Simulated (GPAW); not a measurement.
**Settings that the conductance of a C4 chain between two Cr chains needs**

How do the numerical settings move the conductance of a C4 chain between two Cr chains?

Main program and level: GPAW 26.7.0; GPAW LCAO, PAW setups; Landauer transmission from Green's functions with principal layers (ASE), zero bias.

## (1) The structure

The cell holds 14 atoms: 10 Cr and 4 C. Its edges and angles: a = 9.000 Å, b = 9.000 Å, c = 28.920 Å, α = 90.0°, β = 90.0°, γ = 90.0°. Regions: left lead, 5 atoms (5 Cr); channel, 4 atoms (4 C); right lead, 5 atoms (5 Cr). Vacuum lies along a and b. The structure is stacked along c, and the current runs across the ab planes.

## (2) The reference run

All settings start at ordinary values; they are then varied in turn, with meshes following the cell where its length changes.

The input, run.py:

```python
import json
import numpy as np
from ase import Atoms
from ase.transport.calculators import TransportCalculator
from gpaw import GPAW, FermiDirac
from gpaw.lcao.tools import get_lcao_hamiltonian
from scipy.linalg import eigh

# The junction with lead layers at both ends, along the third cell vector
device = Atoms(
    ['Cr', 'Cr', 'Cr', 'Cr', 'Cr', 'C', 'C', 'C', 'C', 'Cr', 'Cr', 'Cr', 'Cr', 'Cr'],
    positions=[
        [4.50000, 4.50000, 1.20000],
        [4.50000, 4.50000, 3.60000],
        [4.50000, 4.50000, 6.00000],
        [4.50000, 4.50000, 8.40000],
        [4.50000, 4.50000, 10.80000],
        [4.50000, 4.50000, 12.55990],
        [4.50000, 4.50000, 13.78990],
        [4.50000, 4.50000, 15.12990],
        [4.50000, 4.50000, 16.35990],
        [4.50000, 4.50000, 18.11980],
        [4.50000, 4.50000, 20.51980],
        [4.50000, 4.50000, 22.91980],
        [4.50000, 4.50000, 25.31980],
        [4.50000, 4.50000, 27.71980]],
    cell=[[9.0, 0.0, 0.0], [0.0, 9.0, 0.0], [0.0, 0.0, 28.9198]],
    pbc=True,
    magmoms=[4.0, 4.0, 4.0, 4.0, 4.0, 0.0, 0.0, 0.0, 0.0, 4.0, 4.0, 4.0, 4.0, 4.0])

# One principal layer of the lead: the first 3 atoms of the device
lead = Atoms(
    ['Cr', 'Cr', 'Cr'],
    positions=[
        [4.50000, 4.50000, 1.20000],
        [4.50000, 4.50000, 3.60000],
        [4.50000, 4.50000, 6.00000]],
    cell=[[9.0, 0.0, 0.0], [0.0, 9.0, 0.0], [0.0, 0.0, 7.2]],
    pbc=True,
    magmoms=[4.0, 4.0, 4.0])

settings = dict(mode='lcao', basis='dzp', xc='PBE', h=0.18,
                occupations=FermiDirac(0.1), maxiter=250,
                mixer=dict(beta=0.05, nmaxold=8, weight=100.0),
                convergence=dict(density=0.0001))
energies = np.arange(-2, 2 + 1e-9, 0.05)
eta = 0.0001
n1, n2 = 1, 1
# k and -k transmit alike, so half of the mesh across the current serves
mesh = [(i, j) for i in range(n1) for j in range(n2) if (i, j) <= (-i % n1, -j % n2)]
weights = np.array([1 if (i, j) == (-i % n1, -j % n2) else 2 for i, j in mesh]) / (n1 * n2)

# [... helper functions left out ...]
fermi_lead = ground_state(lead, (1, 1, 16), 'lead.txt')
fermi_device = ground_state(device, (1, 1, 3), 'device.txt')
# [... loop over the mesh left out, but for ...]
        # Shift the lead onto the potential of the device's first layer
        shift = ((H[:, 0, 0] - H0[:, 0, 0]) / S0[0, 0]).real.mean()
# [...]
kT = 8.617333e-5 * 77
bias = [0.1, 0.2, 0.5, 1.0, 1.5, 2.0]
# [... integrals and printing left out ...]
```

Launch:

```console
$ OMP_NUM_THREADS=1 OPENBLAS_NUM_THREADS=2 python run.py
```

The program printed:

```text
basis functions: device 202, principal layer 45
Fermi level: lead -1.7630 eV, device -2.2183 eV; lead shifted by 0.0067 eV
largest coupling past the next layer 4.63e-05 eV, largest misfit of the first layer 0.061 eV
  E-E_F (eV)   T up        T down      [channel counts left out]
    -2.000    1.8466e+00  2.4770e-04
    -1.950    1.8662e+00  2.8044e-04
    -1.900    1.8824e+00  3.0921e-04
    -1.850    1.8959e+00  3.3323e-04
    -1.800    1.9074e+00  3.5214e-04
    -1.750    1.9173e+00  3.6598e-04
    -1.700    1.9261e+00  3.7507e-04
    -1.650    1.9343e+00  3.8000e-04
    -1.600    1.9422e+00  3.8142e-04
    -1.550    1.9499e+00  3.8005e-04
    -1.500    1.9575e+00  3.7655e-04
    -1.450    1.9650e+00  3.7148e-04
    -1.400    1.9723e+00  3.6505e-04
    -1.350    1.9791e+00  3.6737e-04
    -1.300    1.9852e+00  3.5413e-04
    -1.250    1.9904e+00  3.4729e-04
[...]
1.650    3.5122e-03  1.9508e+00
     1.700    3.5168e-03  1.9577e+00
     1.750    3.5212e-03  1.9643e+00
     1.800    3.5254e-03  1.9708e+00
     1.850    3.5293e-03  1.9769e+00
     1.900    3.5328e-03  1.9826e+00
     1.950    3.5359e-03  1.9878e+00
     2.000    3.5387e-03  1.9924e+00
conductance at 77 K: 0.93298 G0 a cell; thermopower 0.4692 uV/K
current from the zero-bias T(E) at 0.1 V: 7.222 uA
current from the zero-bias T(E) at 0.2 V: 14.396 uA
current from the zero-bias T(E) at 0.5 V: 29.365 uA
current from the zero-bias T(E) at 1.0 V: 55.976 uA
current from the zero-bias T(E) at 1.5 V: 93.985 uA
current from the zero-bias T(E) at 2.0 V: 132.52 uA
```

Wall time 2.6 min (2 threads of Intel Xeon 6975P-C (Granite Rapids), shared host); peak memory 1.7 GiB.

Numbers from this step:

| Quantity | Value |
| --- | --- |
| conductance | 0.9330 G₀ |
| largest coupling past the next principal layer | 4.63e-5 eV |
| largest misfit of the first principal layer | 0.06097 eV |
| shift that aligns the lead | 0.006652 eV |
| basis functions of the junction | 202 |
| basis functions of a principal layer | 45 |
| transmission at the Fermi level, spin up | 1.866 |
| transmission at the Fermi level, spin down | 3.20e-4 |

Each spin. The transmission, zone mean by energy, zero at the Fermi level:

| energy (eV) | T, spin up | T, spin down |
| --- | --- | --- |
| -2.00 | 1.85 | 2.5e-4 |
| -1.85 | 1.90 | 3.3e-4 |
| -1.70 | 1.93 | 3.8e-4 |
| -1.60 | 1.94 | 3.8e-4 |
| -1.45 | 1.97 | 3.7e-4 |
| -1.30 | 1.99 | 3.5e-4 |
| -1.15 | 2.00 | 3.4e-4 |
| -1.05 | 2.00 | 3.3e-4 |
| -0.90 | 2.00 | 3.2e-4 |
| -0.75 | 1.98 | 3.1e-4 |
| -0.60 | 1.97 | 3.1e-4 |
| -0.50 | 1.96 | 3.1e-4 |
| -0.35 | 1.95 | 3.2e-4 |
| -0.20 | 1.92 | 3.2e-4 |
| -0.05 | 1.89 | 3.2e-4 |
| 0.00 | 1.87 | 3.2e-4 |
| 0.05 | 1.84 | 3.2e-4 |
| 0.20 | 0.00348 | 3.0e-4 |
| 0.35 | 0.00340 | 2.8e-4 |
| 0.50 | 0.00339 | 1.86 |
| 0.60 | 0.00339 | 1.95 |
| 0.75 | 0.00340 | 1.99 |
| 0.90 | 0.00342 | 1.98 |
| 1.05 | 0.00344 | 1.96 |
| 1.15 | 0.00346 | 1.94 |
| 1.30 | 0.00348 | 1.92 |
| 1.45 | 0.00349 | 1.93 |
| 1.60 | 0.00351 | 1.94 |
| 1.70 | 0.00352 | 1.96 |
| 1.85 | 0.00353 | 1.98 |
| 2.00 | 0.00354 | 1.99 |

Not self-consistent under bias; the bias window is split evenly. Table of current through one cell, from the zero-bias transmission by bias:

| bias (V) | current through one cell, from the zero-bias transmission (μA) |
| --- | --- |
| 0.100 | 7.22 |
| 0.200 | 14.4 |
| 0.500 | 29.4 |
| 1.000 | 56.0 |
| 1.500 | 94.0 |
| 2.000 | 133 |

Site moment by atom:

| atom | site moment (μB) |
| --- | --- |
| Cr1 | 3.89 |
| Cr2 | 3.88 |
| Cr3 | 3.89 |
| Cr4 | 3.88 |
| Cr5 | 3.57 |
| C6 | -0.03 |
| C7 | 0.05 |
| C8 | 0.05 |
| C9 | -0.03 |
| Cr10 | 3.57 |
| Cr11 | 3.88 |
| Cr12 | 3.89 |
| Cr13 | 3.88 |
| Cr14 | 3.89 |

Couplings past the next layer reach 4.6e-5 eV, small enough to drop; the matrix elements of the cell's first layer differ from the bulk lead's by up to 0.061 eV. That layer keeps its own values in the calculation, and only beyond it is the lead taken as perfect. The Fermi levels of lead and junction count from different zeros of potential, one for each periodic cell; with both set to zero, the small remaining shift is what aligns them. By hand: G = 0.9330 × 77.48 μS = 72.3 μS, a resistance of 13.8 kΩ; at 0.1 V a linear junction would pass 7.23 μA, and the integral over the bias window gives 7.22 μA.

## (3) Varying the width of the vacuum box

The images of the wire across the vacuum must not overlap or polarise each other.

The cell differs from the one that the last finished run ended in (a 9.000 → 5.000 Å, b 9.000 → 5.000 Å).

run.py, as its differences from that of step 2:

```diff
@@ -12,17 +12,17 @@
     positions=[
-        [4.50000, 4.50000, 1.20000],
-        [4.50000, 4.50000, 3.60000],
-        [4.50000, 4.50000, 6.00000],
-        [4.50000, 4.50000, 8.40000],
-        [4.50000, 4.50000, 10.80000],
-        [4.50000, 4.50000, 12.55990],
-        [4.50000, 4.50000, 13.78990],
-        [4.50000, 4.50000, 15.12990],
-        [4.50000, 4.50000, 16.35990],
-        [4.50000, 4.50000, 18.11980],
-        [4.50000, 4.50000, 20.51980],
-        [4.50000, 4.50000, 22.91980],
-        [4.50000, 4.50000, 25.31980],
-        [4.50000, 4.50000, 27.71980]],
-    cell=[[9.0, 0.0, 0.0], [0.0, 9.0, 0.0], [0.0, 0.0, 28.9198]],
+        [2.50000, 2.50000, 1.20000],
+        [2.50000, 2.50000, 3.60000],
+        [2.50000, 2.50000, 6.00000],
+        [2.50000, 2.50000, 8.40000],
+        [2.50000, 2.50000, 10.80000],
+        [2.50000, 2.50000, 12.55990],
+        [2.50000, 2.50000, 13.78990],
+        [2.50000, 2.50000, 15.12990],
+        [2.50000, 2.50000, 16.35990],
+        [2.50000, 2.50000, 18.11980],
+        [2.50000, 2.50000, 20.51980],
+        [2.50000, 2.50000, 22.91980],
+        [2.50000, 2.50000, 25.31980],
+        [2.50000, 2.50000, 27.71980]],
+    cell=[[5.0, 0.0, 0.0], [0.0, 5.0, 0.0], [0.0, 0.0, 28.9198]],
     pbc=True,
@@ -34,6 +34,6 @@
     positions=[
-        [4.50000, 4.50000, 1.20000],
-        [4.50000, 4.50000, 3.60000],
-        [4.50000, 4.50000, 6.00000]],
-    cell=[[9.0, 0.0, 0.0], [0.0, 9.0, 0.0], [0.0, 0.0, 7.2]],
+        [2.50000, 2.50000, 1.20000],
+        [2.50000, 2.50000, 3.60000],
+        [2.50000, 2.50000, 6.00000]],
+    cell=[[5.0, 0.0, 0.0], [0.0, 5.0, 0.0], [0.0, 0.0, 7.2]],
     pbc=True,
```

The program printed:

```text
basis functions: device 202, principal layer 45
Fermi level: lead -0.4674 eV, device -0.8455 eV; lead shifted by -0.0114 eV
largest coupling past the next layer 4.62e-05 eV, largest misfit of the first layer 0.093 eV
  E-E_F (eV)   T up        T down      [channel counts left out]
    -2.000    1.8055e+00  4.5249e-04
    -1.950    1.8273e+00  4.8225e-04
    -1.900    1.8518e+00  5.0169e-04
    -1.850    1.8782e+00  5.1218e-04
    -1.800    1.9052e+00  5.1552e-04
    -1.750    1.9312e+00  5.1355e-04
    -1.700    1.9544e+00  5.0794e-04
    -1.650    1.9733e+00  5.0002e-04
    -1.600    1.9870e+00  4.9068e-04
    -1.550    1.9953e+00  4.7950e-04
    -1.500    1.9985e+00  4.7590e-04
    -1.450    1.9976e+00  4.6481e-04
    -1.400    1.9939e+00  4.5592e-04
    -1.350    1.9887e+00  4.4779e-04
    -1.300    1.9832e+00  4.4024e-04
    -1.250    1.9780e+00  4.3311e-04
[...]
1.650    3.3316e-03  1.9986e+00
     1.700    3.3335e-03  1.9997e+00
     1.750    3.3336e-03  2.0001e+00
     1.800    3.3317e-03  1.9999e+00
     1.850    3.3278e-03  1.9992e+00
     1.900    3.3216e-03  1.9981e+00
     1.950    3.3130e-03  1.9964e+00
     2.000    3.3020e-03  1.9941e+00
conductance at 77 K: 0.90042 G0 a cell; thermopower 0.3585 uV/K
current from the zero-bias T(E) at 0.1 V: 6.963 uA
current from the zero-bias T(E) at 0.2 V: 13.837 uA
current from the zero-bias T(E) at 0.5 V: 29.421 uA
current from the zero-bias T(E) at 1.0 V: 47.341 uA
current from the zero-bias T(E) at 1.5 V: 75.853 uA
current from the zero-bias T(E) at 2.0 V: 113.57 uA
```

Elapsed: 2.6 min, on 2 threads; peak memory 0.81 GiB.

This step gave:

- conductance: 0.9004 G₀
- largest coupling past the next principal layer: 4.62e-5 eV
- largest misfit of the first principal layer: 0.09299 eV
- shift that aligns the lead: -0.01137 eV
- transmission at the Fermi level, spin up: 1.802
- transmission at the Fermi level, spin down: 9.59e-5

Each spin. Table of transmission, zone mean by energy, zero at the Fermi level:

| energy (eV) | T, spin up | T, spin down |
| --- | --- | --- |
| -2.00 | 1.81 | 4.5e-4 |
| -1.90 | 1.85 | 5.0e-4 |
| -1.80 | 1.91 | 5.2e-4 |
| -1.70 | 1.95 | 5.1e-4 |
| -1.55 | 2.00 | 4.8e-4 |
| -1.50 | 2.00 | 4.8e-4 |
| -1.45 | 2.00 | 4.6e-4 |
| -1.35 | 1.99 | 4.5e-4 |
| -1.25 | 1.98 | 4.3e-4 |
| -1.15 | 1.97 | 4.2e-4 |
| -1.05 | 1.97 | 4.1e-4 |
| -0.90 | 1.96 | 3.8e-4 |
| -0.80 | 1.95 | 3.6e-4 |
| -0.70 | 1.94 | 3.3e-4 |
| -0.60 | 1.91 | 3.0e-4 |
| -0.50 | 1.88 | 2.7e-4 |
| -0.40 | 1.85 | 2.3e-4 |
| -0.25 | 1.82 | 1.8e-4 |
| -0.15 | 1.81 | 1.5e-4 |
| -0.05 | 1.81 | 1.1e-4 |
| 0.00 | 1.80 | 9.6e-5 |
| 0.05 | 1.78 | 7.9e-5 |
| 0.15 | 1.49 | 5.4e-5 |
| 0.25 | 0.00364 | 9.9e-5 |
| 0.40 | 0.00346 | 2.8e-4 |
| 0.50 | 0.00338 | 4.1e-4 |
| 0.60 | 0.00332 | 1.00 |
| 0.70 | 0.00328 | 1.55 |
| 0.80 | 0.00326 | 1.89 |
| 0.90 | 0.00325 | 1.98 |
| 1.05 | 0.00325 | 1.99 |
| 1.15 | 0.00326 | 1.99 |
| 1.25 | 0.00328 | 1.98 |
| 1.35 | 0.00329 | 1.98 |
| 1.45 | 0.00331 | 1.99 |
| 1.55 | 0.00332 | 1.99 |
| 1.70 | 0.00333 | 2.00 |
| 1.80 | 0.00333 | 2.00 |
| 1.90 | 0.00332 | 2.00 |
| 2.00 | 0.00330 | 1.99 |

Not self-consistent under bias; the bias window is split evenly. Current through one cell, from the zero-bias transmission against bias:

| bias (V) | current through one cell, from the zero-bias transmission (μA) |
| --- | --- |
| 0.100 | 6.96 |
| 0.200 | 13.8 |
| 0.500 | 29.4 |
| 1.000 | 47.3 |
| 1.500 | 75.9 |
| 2.000 | 114 |

Site moment by atom:

| atom | site moment (μB) |
| --- | --- |
| Cr1 | 3.88 |
| Cr2 | 3.87 |
| Cr3 | 3.89 |
| Cr4 | 3.89 |
| Cr5 | 3.49 |
| C6 | -0.04 |
| C7 | 0.04 |
| C8 | 0.04 |
| C9 | -0.04 |
| Cr10 | 3.49 |
| Cr11 | 3.89 |
| Cr12 | 3.89 |
| Cr13 | 3.87 |
| Cr14 | 3.88 |

The conductance, 0.900 G₀, lies 3.5 % below that of the base run.

## (4) Width of the vacuum box, box 6 × 6 Å

The cell differs from the one that the last finished run ended in (a 5.000 → 6.000 Å, b 5.000 → 6.000 Å).

run.py, as its differences from that of step 3:

```diff
@@ -12,17 +12,17 @@
     positions=[
-        [2.50000, 2.50000, 1.20000],
-        [2.50000, 2.50000, 3.60000],
-        [2.50000, 2.50000, 6.00000],
-        [2.50000, 2.50000, 8.40000],
-        [2.50000, 2.50000, 10.80000],
-        [2.50000, 2.50000, 12.55990],
-        [2.50000, 2.50000, 13.78990],
-        [2.50000, 2.50000, 15.12990],
-        [2.50000, 2.50000, 16.35990],
-        [2.50000, 2.50000, 18.11980],
-        [2.50000, 2.50000, 20.51980],
-        [2.50000, 2.50000, 22.91980],
-        [2.50000, 2.50000, 25.31980],
-        [2.50000, 2.50000, 27.71980]],
-    cell=[[5.0, 0.0, 0.0], [0.0, 5.0, 0.0], [0.0, 0.0, 28.9198]],
+        [3.00000, 3.00000, 1.20000],
+        [3.00000, 3.00000, 3.60000],
+        [3.00000, 3.00000, 6.00000],
+        [3.00000, 3.00000, 8.40000],
+        [3.00000, 3.00000, 10.80000],
+        [3.00000, 3.00000, 12.55990],
+        [3.00000, 3.00000, 13.78990],
+        [3.00000, 3.00000, 15.12990],
+        [3.00000, 3.00000, 16.35990],
+        [3.00000, 3.00000, 18.11980],
+        [3.00000, 3.00000, 20.51980],
+        [3.00000, 3.00000, 22.91980],
+        [3.00000, 3.00000, 25.31980],
+        [3.00000, 3.00000, 27.71980]],
+    cell=[[6.0, 0.0, 0.0], [0.0, 6.0, 0.0], [0.0, 0.0, 28.9198]],
     pbc=True,
@@ -34,6 +34,6 @@
     positions=[
-        [2.50000, 2.50000, 1.20000],
-        [2.50000, 2.50000, 3.60000],
-        [2.50000, 2.50000, 6.00000]],
-    cell=[[5.0, 0.0, 0.0], [0.0, 5.0, 0.0], [0.0, 0.0, 7.2]],
+        [3.00000, 3.00000, 1.20000],
+        [3.00000, 3.00000, 3.60000],
+        [3.00000, 3.00000, 6.00000]],
+    cell=[[6.0, 0.0, 0.0], [0.0, 6.0, 0.0], [0.0, 0.0, 7.2]],
     pbc=True,
```

The program printed:

```text
basis functions: device 202, principal layer 45
Fermi level: lead -0.9216 eV, device -1.4029 eV; lead shifted by 0.0189 eV
largest coupling past the next layer 4.63e-05 eV, largest misfit of the first layer 0.056 eV
  E-E_F (eV)   T up        T down      [channel counts left out]
    -2.000    1.7872e+00  3.0538e-04
    -1.950    1.8161e+00  3.4228e-04
    -1.900    1.8453e+00  3.7431e-04
    -1.850    1.8736e+00  4.0078e-04
    -1.800    1.8997e+00  4.2146e-04
    -1.750    1.9227e+00  4.3649e-04
    -1.700    1.9422e+00  4.4637e-04
    -1.650    1.9581e+00  4.5179e-04
    -1.600    1.9705e+00  4.5352e-04
    -1.550    1.9799e+00  4.5238e-04
    -1.500    1.9867e+00  4.4906e-04
    -1.450    1.9916e+00  4.4406e-04
    -1.400    1.9949e+00  4.3540e-04
    -1.350    1.9971e+00  4.3595e-04
    -1.300    1.9984e+00  4.2888e-04
    -1.250    1.9991e+00  4.2294e-04
[...]
1.650    3.7082e-03  1.9854e+00
     1.700    3.7237e-03  1.9890e+00
     1.750    3.7379e-03  1.9920e+00
     1.800    3.7508e-03  1.9944e+00
     1.850    3.7621e-03  1.9963e+00
     1.900    3.7716e-03  1.9979e+00
     1.950    3.7793e-03  1.9991e+00
     2.000    3.7849e-03  2.0000e+00
conductance at 77 K: 0.89666 G0 a cell; thermopower 0.7128 uV/K
current from the zero-bias T(E) at 0.1 V: 6.9385 uA
current from the zero-bias T(E) at 0.2 V: 13.823 uA
current from the zero-bias T(E) at 0.5 V: 30.385 uA
current from the zero-bias T(E) at 1.0 V: 52.654 uA
current from the zero-bias T(E) at 1.5 V: 90.154 uA
current from the zero-bias T(E) at 2.0 V: 128.72 uA
```

It took 2 min on 2 threads; peak memory 0.91 GiB.

This step gave:

```
conductance                                    : 0.8967 G₀
largest coupling past the next principal layer : 4.63e-5 eV
largest misfit of the first principal layer    : 0.05587 eV
shift that aligns the lead                     : 0.01890 eV
transmission at the Fermi level, spin up       : 1.794
transmission at the Fermi level, spin down     : 3.30e-4
```

Each spin. Transmission, zone mean against energy, zero at the Fermi level:

| energy (eV) | T, spin up | T, spin down |
| --- | --- | --- |
| -2.000 | 1.79 | 3.1e-4 |
| -1.800 | 1.90 | 4.2e-4 |
| -1.600 | 1.97 | 4.5e-4 |
| -1.400 | 1.99 | 4.4e-4 |
| -1.200 | 2.00 | 4.2e-4 |
| -1.000 | 1.99 | 4.0e-4 |
| -0.800 | 1.98 | 4.0e-4 |
| -0.600 | 1.95 | 3.9e-4 |
| -0.400 | 1.91 | 3.8e-4 |
| -0.200 | 1.87 | 3.7e-4 |
| 0.000 | 1.79 | 3.3e-4 |
| 0.200 | 0.848 | 2.8e-4 |
| 0.400 | 0.00357 | 2.8e-4 |
| 0.600 | 0.00348 | 1.91 |
| 0.800 | 0.00346 | 1.99 |
| 1.000 | 0.00349 | 1.99 |
| 1.200 | 0.00355 | 1.97 |
| 1.400 | 0.00362 | 1.96 |
| 1.600 | 0.00369 | 1.98 |
| 1.800 | 0.00375 | 1.99 |
| 2.000 | 0.00378 | 2.00 |

Not self-consistent under bias; the bias window is split evenly. Current through one cell, from the zero-bias transmission against bias:

| bias (V) | current through one cell, from the zero-bias transmission (μA) |
| --- | --- |
| 0.100 | 6.94 |
| 0.200 | 13.8 |
| 0.500 | 30.4 |
| 1.000 | 52.7 |
| 1.500 | 90.2 |
| 2.000 | 129 |

The conductance, 0.897 G₀, lies 3.9 % below that of the base run.

[end of part 1 of 4]

[Logs are printed without paths, hosts, clocks, repeated set-up lines and the standing remarks that a program may print on its own settings, such as how far it seeks lower states.]

[Hosts, paths, dates, database ids (printed as entryN), source tags and the programs' standing remarks are cut or masked in the printed files.]
